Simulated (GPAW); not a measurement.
# Calculated records

```
STM contrast on blue phosphorene monolayer
1.0
     3.28295    0.00000    0.00000
    -1.64147    2.84311    0.00000
     0.00000    0.00000   15.24430
P
2
Direct
  0.66667 0.33333 0.45919
  0.33333 0.66667 0.54081
# method: GPAW, PAW setups; slab in vacuum (and 1 further level or step)
# program: GPAW 26.7.0
# settings of one run: mode pw, cutoff 400 eV, PBE, k mesh (12, 12), fermi-dirac smearing, smearing width 0.05 eV, nbands 160, dipole on, probe 4.8 Å, height 4 Å, vac 7 Å, STM (-1, 1) V
# cost: 3 runs, 64 s in all on 1 thread of Arm Neoverse V2, shared host (the runs of this entry)
# notes: The images are of Tersoff-Hamann type: an s-wave tip, no tip-sample forces, heights closer than in a microscope. The layer’s cell and atoms come from the relaxation; spin-orbit coupling and temperature are left out.
# work function, both faces (Fermi level placed in the gap by the smearing): 5.19 eV
# ionisation energy from the upper face (highest filled level on the mesh): 6.17 eV
# electron affinity from the upper face (lowest empty Kohn-Sham level on the mesh): 4.24 eV
# dipole along the normal: -4.3e-5 e Å, near the numerical noise
# corrugation at -1 V: 0.149 Å
# corrugation at 1 V: 0.0609 Å
```

[Logs are printed without paths, hosts, clocks, repeated set-up lines and the standing remarks that a program may print on its own settings, such as how far it seeks lower states.]

[Hosts, paths, dates, database ids (printed as entryN), source tags and the programs' standing remarks are cut or masked in the printed files.]
